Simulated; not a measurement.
**Simulated STM of W(100)-c(2x2)-Au, hollow site**

Wanted: filled- and empty-state images of W(100)-c(2x2)-Au, hollow site.

Calculated with an electronic-structure code; plane-wave DFT, PBE, built-in PAW, in the first sound run; inputs show where later runs differ.

### 1. Set-up

The cell holds 11 atoms: 10 W and 1 Au. Cell: a = 4.469 Å, b = 4.469 Å, c = 25.380 Å, α = 90.0°, β = 90.0°, γ = 90.0°. Vacuum lies along c.

### 2. Relaxation

The structure is relaxed first, because levels and dipoles at a surface follow the positions of the outer atoms.

input.yaml

```yaml
crystal:
  lattice:
    - [4.4689148571, 0.0, 0.0]
    - [0.0, 4.4689148571, 0.0]
    - [0.0, 0.0, 25.3798096999]
  atoms:
    - { symbol: W, position: [0.0, 0.0, 0.3349118886] }
    - { symbol: W, position: [0.5, 0.5, 0.3349118886] }
    - { symbol: W, position: [0.0, 0.5, 0.3971660985] }
    - { symbol: W, position: [0.5, 0.0, 0.3971660985] }
    - { symbol: W, position: [0.0, 0.0, 0.4594203084] }
    - { symbol: W, position: [0.5, 0.5, 0.4594203084] }
    - { symbol: W, position: [0.0, 0.5, 0.5216745183] }
    - { symbol: W, position: [0.5, 0.0, 0.5216745183] }
    - { symbol: W, position: [0.0, 0.0, 0.5839287282] }
    - { symbol: W, position: [0.5, 0.5, 0.5839287282] }
    - { symbol: Au, position: [0.5, 0.0, 0.6650881114] }
kpoints:
  mp_grid: { grid: [6, 6, 1] }
hamiltonian:
  xc: pbe
scf:
  occupations: { method: fermi_dirac, width: 0.1 }
  convergence: { dr2_threshold: 1.0e-08 }
efield:
  axis: 3
  dipole_correction: true
  ramp_position: 0.97
  ramp_width: 0.06
relax:
  f_tol: 0.015
  max_steps: 90
  constraints: [{ sites: [0, 1, 2, 3] }]
output:
  write_potential: true
  write_density: true
  volumetric_format: npy
```

On the command line:

```sh
dft run input.yaml --threads 4 --pin off --max-ram 6144MiB --backend cpu --events-out ev --progress --plain --runs-dir out
```

Numbers of over 12 decimals in the logs are rounded to 6 here.

The log of the run:

```text
Engine: dft, x86_64-unknown-linux-gnu
Pseudopotentials: kind: paw
Pseudopotential: W, paw, valence charge 14, recommended cutoff 420 eV (normal), W.paw
Pseudopotential: Au, paw, valence charge 19, recommended cutoff 420 eV (normal), Au.paw
Functional definition: PBE
  parameter kappa = 0.804
  parameter beta = 0.066725
  exchange = pbe_x(kappa = kappa, mu = beta*pi^2/3)
  correlation = pbe_c(beta = beta)
Crystal: 11 atoms, lattice volume = 506.865 Å³
Basis set: ecut = 420 eV, 9965 PW (Γ), exchange–correlation on 60×60×360 points (8 copies of the dense FFT grid, shifted against one another)
Bands: 96, of which v1, the nominal top of the filled ones, is band 80 counted from 1 (79 counted from 0)
Symmetry: 8 space group operations
Space group: P4mm (ITA 99), of the structure as read, at distance tolerance 8.0e-5 Å
k-points: 10 of 36
Non-local potential: W, projectors of the file, l = 0: 3, l = 1: 2, l = 2: 2, l = 3: 1
Non-local potential: Au, projectors of the file, l = 0: 3, l = 1: 2, l = 2: 2, l = 3: 1
PAW form: soft (Blöchl's): semilocal exchange-correlation on the pseudo side does not see the compensation charge
PAW one-centre angular grid: W, 590 points (default); XC on 64 Gauss nodes
PAW one-centre angular grid: Au, 590 points (default); XC on 64 Gauss nodes
Initial density: superposition of atomic densities (neutral atoms: chi_scale 0, normalization atom), corrected by the library's trained network
Initial wavefunctions: pseudopotential atomic-orbital guess
Functional: x = pbe(κ = 0.804, μ = 0.219515), c = pbe(β = 0.066725)
SCF iter   1: F=—  HF=-116988.084505 eV  |F-HF|=—  |Δ(HF+E_count)|=         —  Δρ=7.21e-3  dr2=3.50e0  ethr=1.77e-3  p=-0.005 e·Å  D=-1.77e-3 V/Å  ΔV_dip=0.04 eV  dr2_dipole=1.32e0  V_vac-E_F(+/−)=4.44/4.39 eV  ⟨swp⟩=10.0  Hψ=4561  notcnv=0
efield: sawtooth ramp at fractional position 0.9700 (set: `efield.ramp_position`, or a place that a band, a saddle search or an elastic batch's reference lends), width 0.0600; the density the first Hamiltonian is built on has a dipole p = -0.005 e·Å; the dipole correction subtracts the counter field D = -1.77e-3 V/Å, which shifts the + side's vacuum level by +0.04 eV against the − side's; the planar-averaged density in the ramp window peaks in size at 2.4e-5 e/Å³
preconditioner: auto → LDOS  [metal: Δε(μ)=0.051 eV  Ē_g=4.514 eV  σ=0.100 eV  W_gap=0.13  n_scr=114 (ndim 8)  ℏωp=13.9 eV  f_vac=0.553  D(μ)=10.56/eV (n_scr^D=58)  β→1.0]
SCF iter   2: F=—  HF=-116988.058293 eV  |F-HF|=—  |Δ(HF+E_count)|=   2.62e-2  Δρ=6.00e-3  dr2=4.94e-1  ethr=1.77e-3  p=-0.028 e·Å  D=-1.01e-2 V/Å  ΔV_dip=0.26 eV  dr2_dipole=1.01e-2  V_vac-E_F(+/−)=4.52/4.26 eV  ⟨swp⟩=3.1  Hψ=1463  notcnv=0
SCF iter   3: F=—  HF=-116988.006889 eV  |F-HF|=—  |Δ(HF+E_count)|=   5.14e-2  Δρ=2.15e-3  dr2=8.90e-2  ethr=3.10e-4  p=-0.028 e·Å  D=-9.91e-3 V/Å  ΔV_dip=0.25 eV  dr2_dipole=1.18e-2  V_vac-E_F(+/−)=4.52/4.27 eV  ⟨swp⟩=2.9  Hψ=1469  notcnv=0
SCF iter   4: F=—  HF=-116988.000057 eV  |F-HF|=—  |Δ(HF+E_count)|=   6.83e-3  Δρ=3.20e-4  dr2=3.05e-3  ethr=5.60e-5  p=-0.029 e·Å  D=-1.05e-2 V/Å  ΔV_dip=0.27 eV  dr2_dipole=7.68e-4  V_vac-E_F(+/−)=4.52/4.25 eV  ⟨swp⟩=2.0  Hψ=1208  notcnv=0
SCF iter   5: F=—  HF=-116987.999924 eV  |F-HF|=—  |Δ(HF+E_count)|=   1.34e-4  Δρ=9.57e-5  dr2=1.07e-4  ethr=1.92e-6  p=-0.031 e·Å  D=-1.09e-2 V/Å  ΔV_dip=0.28 eV  dr2_dipole=5.05e-7  V_vac-E_F(+/−)=4.52/4.24 eV  ⟨swp⟩=2.1  Hψ=1380  notcnv=0
SCF iter   6: F=—  HF=-116987.999946 eV  |F-HF|=—  |Δ(HF+E_count)|=   2.24e-5  Δρ=2.55e-5  dr2=1.07e-5  ethr=6.70e-8  p=-0.031 e·Å  D=-1.10e-2 V/Å  ΔV_dip=0.28 eV  dr2_dipole=1.72e-6  V_vac-E_F(+/−)=4.52/4.24 eV  ⟨swp⟩=2.6  Hψ=1558  notcnv=0
SCF iter   7: F=—  HF=-116987.999571 eV  |F-HF|=—  |Δ(HF+E_count)|=   3.76e-4  Δρ=1.09e-5  dr2=1.84e-6  ethr=6.71e-9  p=-0.031 e·Å  D=-1.11e-2 V/Å  ΔV_dip=0.28 eV  dr2_dipole=1.13e-7  V_vac-E_F(+/−)=4.52/4.24 eV  ⟨swp⟩=2.1  Hψ=1359  notcnv=0
SCF iter   8: F=—  HF=-116987.999571 eV  |F-HF|=—  |Δ(HF+E_count)|=   1.24e-7  Δρ=3.68e-6  dr2=1.44e-7  ethr=1.16e-9  p=-0.031 e·Å  D=-1.11e-2 V/Å  ΔV_dip=0.28 eV  dr2_dipole=1.37e-8  V_vac-E_F(+/−)=4.52/4.23 eV  ⟨swp⟩=2.9  Hψ=1601  notcnv=0
SCF iter   9: F=—  HF=-116987.999571 eV  |F-HF|=—  |Δ(HF+E_count)|=   1.25e-7  Δρ=1.35e-6  dr2=1.64e-8  ethr=9.05e-11  p=-0.031 e·Å  D=-1.11e-2 V/Å  ΔV_dip=0.28 eV  dr2_dipole=3.47e-9  V_vac-E_F(+/−)=4.52/4.23 eV  ⟨swp⟩=3.3  Hψ=1913  notcnv=0
SCF iter  10: F=-116987.999571 eV  HF=-116987.999571 eV  |F-HF|=9.17e-10  |Δ(HF+E_count)|=   5.75e-8  Δρ=4.01e-7  dr2=2.78e-9  ethr=6.29e-12  p=-0.031 e·Å  D=-1.11e-2 V/Å  ΔV_dip=0.28 eV  dr2_dipole=2.37e-11  V_vac-E_F(+/−)=4.52/4.23 eV  ⟨swp⟩=10.9  Hψ=6872  notcnv=0
SCF 1 converged in 10 iterations: F = -116987.999571 eV  dr2 = 2.78e-9
  greatest PAW one-centre occupation: 1.000 electrons in one spin orbital (limit 2), on the Au atom at site 10 (counted from 0), in its partial waves of l = 0
relax step   1: F+E_penalty+E_count = -116987.99957083 eV  Δ(F+E_penalty+E_count) = +0.000e0 eV  max|allowed force component| = 1.376e0 eV/Å  Δτ_max = 0.0000 Å  (10 SCF iters, accepted)
Initial density: handed on by an earlier stage of this run
Initial wavefunctions: those handed on with the density
iter 1 solved again at ethr=2.33e-3 eV; its pass at ethr=3.10e-3 eV (dr2=3.70e0 eV) is discarded
SCF iter   1: F=—  HF=-116988.311124 eV  |F-HF|=—  |Δ(HF+E_count)|=         —  Δρ=1.04e-2  dr2=3.94e0  ethr=2.33e-3  p=-0.031 e·Å  D=-1.11e-2 V/Å  ΔV_dip=0.28 eV  dr2_dipole=9.55e-1  V_vac-E_F(+/−)=4.53/4.25 eV  ⟨swp⟩=1.1  Hψ=3544  notcnv=0
efield: sawtooth ramp at fractional position 0.9700 (set: `efield.ramp_position`, or a place that a band, a saddle search or an elastic batch's reference lends), width 0.0600; the density the first Hamiltonian is built on has a dipole p = -0.031 e·Å; the dipole correction subtracts the counter field D = -1.11e-2 V/Å, which shifts the + side's vacuum level by +0.28 eV against the − side's; the planar-averaged density in the ramp window peaks in size at 3.5e-6 e/Å³
preconditioner: auto → LDOS  [metal: Δε(μ)=0.044 eV  Ē_g=4.543 eV  σ=0.100 eV  W_gap=0.11  n_scr=114 (ndim 8)  ℏωp=13.9 eV  f_vac=0.559  D(μ)=11.27/eV (n_scr^D=72)  β→1.0]
SCF iter   2: F=—  HF=-116988.182653 eV  |F-HF|=—  |Δ(HF+E_count)|=   1.28e-1  Δρ=3.37e-3  dr2=1.79e-1  ethr=2.33e-3  p=-0.052 e·Å  D=-1.87e-2 V/Å  ΔV_dip=0.47 eV  dr2_dipole=2.43e-2  V_vac-E_F(+/−)=4.72/4.24 eV  ⟨swp⟩=2.2  Hψ=1394  notcnv=0
[...]
SCF iter   8: F=—  HF=-116988.268918 eV  |F-HF|=—  |Δ(HF+E_count)|=   2.45e-4  Δρ=6.61e-6  dr2=8.34e-7  ethr=1.28e-9  p=-0.046 e·Å  D=-1.64e-2 V/Å  ΔV_dip=0.42 eV  dr2_dipole=3.77e-9  V_vac-E_F(+/−)=4.68/4.27 eV  ⟨swp⟩=3.4  Hψ=1763  notcnv=0
SCF iter   9: F=—  HF=-116988.268918 eV  |F-HF|=—  |Δ(HF+E_count)|=   2.10e-7  Δρ=1.91e-6  dr2=5.79e-8  ethr=5.24e-10  p=-0.046 e·Å  D=-1.64e-2 V/Å  ΔV_dip=0.42 eV  dr2_dipole=3.34e-9  V_vac-E_F(+/−)=4.68/4.27 eV  ⟨swp⟩=2.2  Hψ=1356  notcnv=0
SCF iter  10: F=-116988.268918 eV  HF=-116988.268918 eV  |F-HF|=2.26e-8  |Δ(HF+E_count)|=   5.66e-8  Δρ=7.05e-7  dr2=3.27e-9  ethr=6.29e-12  p=-0.046 e·Å  D=-1.64e-2 V/Å  ΔV_dip=0.42 eV  dr2_dipole=4.66e-11  V_vac-E_F(+/−)=4.68/4.27 eV  ⟨swp⟩=11.6  Hψ=7250  notcnv=0
SCF 3 converged in 10 iterations: F = -116988.268918 eV  dr2 = 3.27e-9
relax step   3: F+E_penalty+E_count = -116988.26891817 eV  Δ(F+E_penalty+E_count) = -1.136e-1 eV  max|allowed force component| = 1.600e-1 eV/Å  Δτ_max = 0.1622 Å  (10 SCF iters, accepted)
[...]
relax step   4: F+E_penalty+E_count = -116988.27396253 eV  Δ(F+E_penalty+E_count) = -5.044e-3 eV  max|allowed force component| = 6.017e-2 eV/Å  Δτ_max = 0.0465 Å  (9 SCF iters, accepted)
SCF iter   1: F=—  HF=-116988.275382 eV  |F-HF|=—  |Δ(HF+E_count)|=         —  Δρ=5.59e-4  dr2=7.92e-3  ethr=3.50e-5  p=-0.047 e·Å  D=-1.66e-2 V/Å  ΔV_dip=0.42 eV  dr2_dipole=1.65e-3  V_vac-E_F(+/−)=4.68/4.26 eV  ⟨swp⟩=2.0  Hψ=1671  notcnv=0
efield: sawtooth ramp at fractional position 0.9700 (set: `efield.ramp_position`, or a place that a band, a saddle search or an elastic batch's reference lends), width 0.0600; the density the first Hamiltonian is built on has a dipole p = -0.047 e·Å; the dipole correction subtracts the counter field D = -1.66e-2 V/Å, which shifts the + side's vacuum level by +0.42 eV against the − side's; the planar-averaged density in the ramp window peaks in size at 3.2e-6 e/Å³
preconditioner: auto → LDOS  [metal: Δε(μ)=0.033 eV  Ē_g=4.628 eV  σ=0.100 eV  W_gap=0.08  n_scr=114 (ndim 8)  ℏωp=13.9 eV  f_vac=0.562  D(μ)=11.47/eV (n_scr^D=72)  β→1.0]
SCF iter   2: F=—  HF=-116988.275150 eV  |F-HF|=—  |Δ(HF+E_count)|=   2.33e-4  Δρ=2.89e-4  dr2=1.42e-3  ethr=4.98e-6  p=-0.047 e·Å  D=-1.68e-2 V/Å  ΔV_dip=0.43 eV  dr2_dipole=7.81e-5  V_vac-E_F(+/−)=4.69/4.26 eV  ⟨swp⟩=2.0  Hψ=1420  notcnv=0
SCF iter   3: F=—  HF=-116988.275034 eV  |F-HF|=—  |Δ(HF+E_count)|=   1.16e-4  Δρ=1.41e-4  dr2=3.29e-4  ethr=8.93e-7  p=-0.046 e·Å  D=-1.65e-2 V/Å  ΔV_dip=0.42 eV  dr2_dipole=2.37e-6  V_vac-E_F(+/−)=4.68/4.26 eV  ⟨swp⟩=2.7  Hψ=1772  notcnv=0
SCF iter   4: F=—  HF=-116988.275005 eV  |F-HF|=—  |Δ(HF+E_count)|=   2.88e-5  Δρ=2.47e-5  dr2=9.99e-6  ethr=2.07e-7  p=-0.047 e·Å  D=-1.66e-2 V/Å  ΔV_dip=0.42 eV  dr2_dipole=2.12e-7  V_vac-E_F(+/−)=4.68/4.26 eV  ⟨swp⟩=2.0  Hψ=1334  notcnv=0
SCF iter   5: F=—  HF=-116988.274619 eV  |F-HF|=—  |Δ(HF+E_count)|=   3.86e-4  Δρ=1.13e-5  dr2=2.19e-6  ethr=6.28e-9  p=-0.047 e·Å  D=-1.66e-2 V/Å  ΔV_dip=0.42 eV  dr2_dipole=8.46e-9  V_vac-E_F(+/−)=4.68/4.26 eV  ⟨swp⟩=2.1  Hψ=1367  notcnv=0
SCF iter   6: F=—  HF=-116988.274619 eV  |F-HF|=—  |Δ(HF+E_count)|=   1.69e-8  Δρ=2.48e-6  dr2=9.36e-8  ethr=1.38e-9  p=-0.047 e·Å  D=-1.66e-2 V/Å  ΔV_dip=0.42 eV  dr2_dipole=1.57e-10  V_vac-E_F(+/−)=4.68/4.26 eV  ⟨swp⟩=2.1  Hψ=1374  notcnv=0
SCF iter   7: F=-116988.274619 eV  HF=-116988.274619 eV  |F-HF|=1.04e-8  |Δ(HF+E_count)|=   3.12e-8  Δρ=6.87e-7  dr2=4.41e-9  ethr=6.29e-12  p=-0.047 e·Å  D=-1.67e-2 V/Å  ΔV_dip=0.42 eV  dr2_dipole=2.51e-10  V_vac-E_F(+/−)=4.68/4.26 eV  ⟨swp⟩=12.0  Hψ=7767  notcnv=0
SCF 5 converged in 7 iterations: F = -116988.274619 eV  dr2 = 4.41e-9
relax step   5: F+E_penalty+E_count = -116988.27461872 eV  Δ(F+E_penalty+E_count) = -6.562e-4 eV  max|allowed force component| = 1.461e-2 eV/Å  Δτ_max = 0.0091 Å  (7 SCF iters, accepted)
NSCF: frozen V_eff on 10 k-points
the band table was solved once a step of the walk had ended and its energy, with any forces and stress, was formed, with the checks that follow a solve (4372 applications of the Hamiltonian). They found nothing against the state; the energy, forces and stress were not computed again (output.eigenvalues in the input reference)
WARN: The input density's exchange-correlation potential varies sharply where the density is thin. Do not read a vacuum level from v_tot or v_xc, or from such a field of the output density. On a cell that repeats whose density bears no net charge and no dipole along the vacuum's axis use v_es (v_loc + v_h of the components); under efield.dipole_correction with no amplitude use v_es + v_field, which holds any external [...]
SCF converged after 7 iterations
Free energy (F): -116988.274619 eV
Harris-Foulkes:  -116988.274619 eV  (|F-HF|=1.04e-8)
Internal energy: -116987.899060 eV  (E = F + TS)
E sigma→0 (E₀):  -116988.086839 eV
Entropy (-TS):   -0.375559 eV (-34.142 meV/atom)
Fermi energy:    4.909909 eV
Dipole field:    D = -0.016669 V/Å  (p = -0.046692 e·Å, saw-weighted, corrected)
Work function:   Φ+ = 4.6833 eV   Φ− = 4.2602 eV
Levels:          The Fermi level and band energies are counted from a zero that moves with the ramp; work functions are not
--- Per-component energies (eV) ---
  E_band       = -3761.447027
  E_kinetic    = 5084.277186
  E_local      = -206454.947595  (includes V_loc(G=0)·N_el)
  E_nonlocal   = 87.017603
  E_hartree    = 100890.154863
  E_xc         = -2883.481929
  E_vxc        = -2644.558366  (∫ρ·V_xc dr)
  E_paw        = -95332.181371  (= ΣΔE_a)
  E_vpaw       = -1612.375390  (= ΣTr[D̂ρ^β])
  E_aug_tail   = 0.000839  (compensation charges beyond the density's cutoff)
  E_efield     = 0.000389  (sawtooth field / dipole correction)
  E_vefield    = -1.174176  (∫n·V_field dr)
  E_ewald      = 81621.260953
  E_smearing   = -0.375559  (= −TS)
  E_closure    = 0.000000  (closes the sum)
  Σ components = -116988.274619   (vs F -116988.274619, Δ=0.00e0)
--- Forces (eV/Å), atoms counted from 1 ---
  atom   1  W      0.00000000     0.00000000     1.33010829
  atom   2  W      0.00000000     0.00000000     1.33010829
  atom   3  W      0.00000000     0.00000000    -1.28437168
  atom   4  W      0.00000000     0.00000000    -1.35870002
  atom   5  W      0.00000000     0.00000000    -0.01461343
  atom   6  W      0.00000000     0.00000000    -0.01461343
  atom   7  W     -0.00000000     0.00000000     0.00921682
  atom   8  W      0.00000000     0.00000000     0.00392483
  atom   9  W      0.00000000     0.00000000     0.00038480
  atom  10  W      0.00000000     0.00000000     0.00038480
  atom  11  Au     0.00000000     0.00000000    -0.00181075
  max |Σ_I F_I| component: 1.85e-5 eV/Å
--- Band table (eV; the first three rows and the last of 10) ---
  k-point 0: bands = [... 76 lower, 4.6141, 4.7398, 4.9799, 4.9799, 5.0956, 6.4823, 6.4950, 6.4950, ... 12 higher]
  k-point 1: bands = [... 76 lower, 4.4699, 4.6658, 4.8545, 5.5369, 5.6897, 5.7062, 5.8111, 5.9364, ... 12 higher]
  k-point 2: bands = [... 76 lower, 4.4929, 4.6718, 4.6773, 4.8887, 4.9281, 5.1955, 5.2172, 5.5597, ... 12 higher]
  k-point 9: bands = [... 76 lower, 4.7369, 4.7534, 4.9368, 4.9368, 5.1245, 5.7463, 5.7463, 5.8106, ... 12 higher]
--- Relaxed structure (5 steps of the walk, 5 accepted, 0 SCFs on fresh bases) ---
  F+E_penalty+E_count = -116988.27461872 eV   max|allowed force component| = 1.461e-2 eV/Å
  atoms:
    - { symbol: W, position: [0.0, 0.0, 0.334912] }
    - { symbol: W, position: [0.5, 0.5, 0.334912] }
    - { symbol: W, position: [0.0, 0.5, 0.3971660985] }
    - { symbol: W, position: [0.5, 0.0, 0.3971660985] }
    - { symbol: W, position: [0, 0.0, 0.459711] }
    - { symbol: W, position: [0.5, 0.5, 0.459711] }
    - { symbol: W, position: [0, 0.5, 0.524244] }
    - { symbol: W, position: [0.5, 0.0, 0.522243] }
    - { symbol: W, position: [0, 0.0, 0.582303] }
    - { symbol: W, position: [0.5, 0.5, 0.582303] }
    - { symbol: Au, position: [0.5, 0.0, 0.652492] }
```

Run time: 42 s. Hardware: 4 threads of Intel Xeon Platinum 8488C (Sapphire Rapids), shared host; peak memory 1.4 GiB; 2.7 min of CPU time.

Step by step:

| step | energy less that of the first step (eV) | largest force component (eV/Å) |
| --- | --- | --- |
| 1 | 0.0000 | 1.3760 |
| 2 | -0.1557 | 1.3794 |
| 3 | -0.2693 | 0.1600 |
| 4 | -0.2744 | 0.0602 |
| 5 | -0.2750 | 0.0146 |

The run keeps the 8 symmetry operations that it works with, so distortions that break them were not tested.

The atoms that moved most (Å):

| atom | dx | dy | dz | length |
| --- | --- | --- | --- | --- |
| Au11 | 0.000 | 0.000 | -0.320 | 0.320 |
| W7 | 0.000 | 0.000 | 0.065 | 0.065 |
| W9 | 0.000 | 0.000 | -0.041 | 0.041 |
| W10 | 0.000 | 0.000 | -0.041 | 0.041 |
| W8 | 0.000 | 0.000 | 0.014 | 0.014 |
| W5 | 0.000 | 0.000 | 0.007 | 0.007 |
| W6 | 0.000 | 0.000 | 0.007 | 0.007 |

This step gave:

```
energy at zero smearing        : -116988.0868 eV
work function, upper face      : 4.683 eV
work function, lower face      : 4.260 eV
dipole along the normal        : -0.04669 e·Å
step between the vacuum levels : 0.4231 eV
```

The relaxation took 5 steps and lowered the energy by 0.28 eV; the largest force on the free atoms ends at 0.015 eV/Å.

The work function of the upper face is 4.68 eV.

(Continued in part 2 of 3.)

[Logs are printed without paths, hosts, clocks, repeated set-up lines and the standing remarks that a program may print on its own settings, such as how far it seeks lower states.]

[Hosts, paths, dates, database ids (printed as entryN), source tags and the programs' standing remarks are cut or masked in the printed files.]
